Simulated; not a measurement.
# SrCa2 (Sr on 33 % of the Ca sites, one arrangement): spectral function in the small cell's zone, part 2 of 2

Wanted: the spectral function A(k,E) of SrCa2 (Sr on 33 % of the Ca sites, one arrangement) along the parent's path.

DFT, LDA, plane-wave PAW, default files, scalar-relativistic.

So far. Step 3 (Effective bands): The largest force component on a free atom is 0.008 eV/Å, so the atoms are at rest for these settings too. At the Fermi level the DOS is 12.72 states/eV a cell.

The structure was built from a prototype and need not be the compound's stable phase.

## Step 4: Other settings: kpoints.mp_grid.shift = [0.5, 0.5, 0.5]

This step: DFT, LDA, plane-wave PAW, default files, scalar-relativistic; changed: kpoints.mp_grid.shift = [0.5, 0.5, 0.5].

Some settings are changed to see whether the read-outs move.

input.yaml

```yaml
crystal:
  lattice:
    - [-2.051875, 3.5539517508, -6.71875]
    - [4.10375, 7.1079035016, 0.0]
    - [8.2075, 0.0, -6.71875]
  atoms:
    - { symbol: Sr, position: [0.3839575485, 0.4705260315, 0.867380089] }
    - { symbol: Ca, position: [0.0564608932, 0.638941308, 0.1940748956] }
    - { symbol: Sr, position: [0.3839575485, 0.9705260315, 0.867380089] }
    - { symbol: Sr, position: [0.7257955173, 0.807439117, 0.5223664721] }
    - { symbol: Ca, position: [0.0564608932, 0.138941308, 0.1940748956] }
    - { symbol: Sr, position: [0.7257955173, 0.307439117, 0.5223664721] }
    - { symbol: Ca, position: [0.9433052429, 0.3596202982, 0.8088193187] }
    - { symbol: Ca, position: [0.6170540791, 0.5252346682, 0.1408561217] }
    - { symbol: Ca, position: [0.9433052429, 0.8596202982, 0.8088193187] }
    - { symbol: Ca, position: [0.2734267191, 0.6982385771, 0.4665031027] }
    - { symbol: Ca, position: [0.6170540791, 0.0252346682, 0.1408561217] }
    - { symbol: Ca, position: [0.2734267191, 0.1982385771, 0.4665031027] }
kpoints:
  mp_grid: { grid: [4, 4, 4], shift: [0.5, 0.5, 0.5] }
scf:
  occupations: { method: fermi_dirac, width: 0.05 }
  n_extra_bands: 29
hamiltonian:
  xc: lda
  pseudopotentials: { kind: paw }
output:
  forces: true
  stress: true
  eigenstates:
    kpoints:
      - [0.0, 0.0, 0.0]
      - [0.0, 0.25, 0.25]
      - [0.0, 0.5, 0.5]
      - [0.0, -0.25, -0.25]
      - [0.1666665, 0.166666, -0.166667]
      - [0.333333, 0.333332, -0.333334]
      # [... 8 more points ...]
      - [-0.3333335, 0.166666, 0.333333]
      - [-0.166667, 0.333332, 0.166666]
    e_range: [-9.0, 4.0]
    unfold: { supercell_matrix: [[0, 1, -1], [2, 2, 0], [2, 0, -1]] }
```

The run is started by

```
$ dft run input.yaml --threads 8 --pin off --max-ram 12288MiB --backend cpu --events-out ev --progress --plain --runs-dir out
```

Elapsed: 33 s, on 8 threads of AMD EPYC 7B13 (Zen 3), shared host; peak memory 2.7 GiB.

This step gave:

- free energy: -27957.2314 eV
- energy at zero smearing: -27957.1620 eV
- smearing term TS: 0.1389 eV
- Fermi energy: 4.472 eV
- pressure: -2.108 GPa

A(k,E), total over k along the path and E. Zero: Fermi level.

Ten even steps from '0' (0.0 eV⁻¹) to '9' (9.3 eV⁻¹), each cell a mean:
```
4232331222454410000
0002223311004433310
0010000020000021020
0003331500010002229
1132005031100000122
0000220001000000330
1000210000100002000
0000000100000001000
0001000000000030000
0000000010001300000
0010000000003000000
1100000001120000000
0000000000000000000
0000000000000000000
0000000000000000000
0000000000000000000
0000000000000000000
0000000000000000000
0000000000000000000
0000000000000000000
0000000000000000000
0000000000000000000
```
Columns: k along the path (Å⁻¹) from 0 to 4.28 (not evenly spaced); rows upwards: E (eV) from -8.7 to 1.99.

Peaks of A(k,E) at the labelled points: for each region the eleven nearest the zero at most, each over 6 % of that point's highest, and the highest may be left out; weight and spread sum the levels within three half widths or 0.3 eV, so near peaks share levels. Peaks of the spectral function:

| point | weight on | E (eV) | A (1/eV) | weight near the peak | rms spread of levels (eV) |
| --- | --- | --- | --- | --- | --- |
| Γ | total | -3.84 | 6.29 | 0.993 | 0 |
| Γ | total | -1.14 | 5.347 | 1.003 | 0.047 |
| Γ | total | -0.1 | 6.123 | 0.977 | 0 |
| Γ | total | 2.02 | 17.44 | 3.347 | 0.093 |
| M | total | -1.22 | 4.658 | 1.006 | 0.053 |
| M | total | -1.1 | 2.687 | 1.006 | 0.053 |
| M | total | -0.64 | 5.86 | 1.004 | 0.066 |
| M | total | -0.44 | 0.991 | 1.004 | 0.066 |
| M | total | 0.14 | 6.607 | 1.978 | 0.07 |
| M | total | 0.26 | 6.533 | 1.995 | 0.074 |
| M | total | 1.22 | 5.518 | 1.055 | 0.07 |
| M | total | 1.74 | 6.372 | 1.845 | 0.104 |
| M | total | 1.94 | 5.878 | 1.931 | 0.121 |
| K | total | -0.3 | 11.65 | 2.934 | 0.065 |
| K | total | -0.16 | 7.739 | 2.934 | 0.065 |
| K | total | 0.46 | 6.24 | 1.041 | 0.051 |
| K | total | 1.2 | 7.339 | 1.928 | 0.066 |
| K | total | 1.92 | 5.834 | 0.905 | 0 |
| A | total | -2.9 | 11.9 | 1.97 | 0.011 |
| A | total | 1.22 | 11.71 | 1.935 | 0.028 |
| A | total | 1.96 | 13.33 | 3.825 | 0.066 |
| L | total | -0.82 | 7.937 | 1.954 | 0.042 |
| L | total | -0.74 | 7.925 | 1.954 | 0.042 |
| L | total | 0.02 | 5.442 | 1.745 | 0.097 |
| L | total | 0.2 | 4.512 | 1.99 | 0.123 |
| L | total | 0.34 | 2.416 | 1.315 | 0.099 |
| L | total | 1.24 | 7.565 | 1.973 | 0.051 |
| L | total | 1.3 | 7.781 | 1.973 | 0.051 |
| H | total | 0.04 | 8.052 | 4.682 | 0.105 |
| H | total | 0.18 | 14.04 | 5.706 | 0.124 |
| H | total | 0.32 | 14.11 | 5.916 | 0.136 |

Levels are drawn here with a half width of 0.05 eV, so heights of A(k,E) don't compare between steps with other widths.

The free energy moves by 1.2 meV an atom against the base run.

## Step 5: Summary of results

```
least gap of the main run, on its meshes and path                                                       : under 0.05 eV or none
weight of the stored levels near the edges (6 eV each way at most) held by levels of under half a state : 15 %, in 8.1 levels a point
strongest listed peak within 13 eV of the zero, at 1486.7 eV                                            : 0.7 eV binding, mostly Ca 4s
strongest listed peak within 13 eV of the zero, at 21.2 eV                                              : 0.1 eV binding, mostly Ca 3d*
```

In SrCa2 (Sr on 33 % of the Ca sites, one arrangement), 68 % of the unfolded weight of the stored levels near the edges (6 eV each way at most) lies in levels of weight 0.8 or more, which follow one band of the small cell, and 15 % in levels under 0.5; close or degenerate levels can share a band's weight without a visible splitting, and the cell has no clear gap on its mesh. At 21.2 eV the valence spectrum has its highest listed peak within 10.8 eV at 0.1 eV (Ca 3d*). At 1486.7 eV the valence spectrum has its highest listed peaks within 13 eV at 0.7 eV (Ca 4s), 1.1 eV (Ca 4s) and 2.0 eV (Ca 4s), and the deeper Sr 4p line at 18.4 eV is higher still (without the spin–orbit splitting that a measurement shows). The shell named is the one with most of the intensity, cross sections included, not always the one with most states there. Point labels of the unfolded spectra are those of the small cell's ideal zone; band tables of other cells use their own zones, and a strained cell shifts the points a little. One cell of 12 atoms and one direction of each star were sampled; over many such cells the split levels would merge into broadened bands.

[Logs are printed without paths, hosts, clocks, repeated set-up lines and the standing remarks that a program may print on its own settings, such as how far it seeks lower states.]

[Hosts, paths, dates, database ids (printed as entryN), source tags and the programs' standing remarks are cut or masked in the printed files.]

[Maps of the electrostatic potential energy from the program leave out the sawtooth potential of an applied field or a dipole correction, so their vacuum need not be flat; work functions include it.]
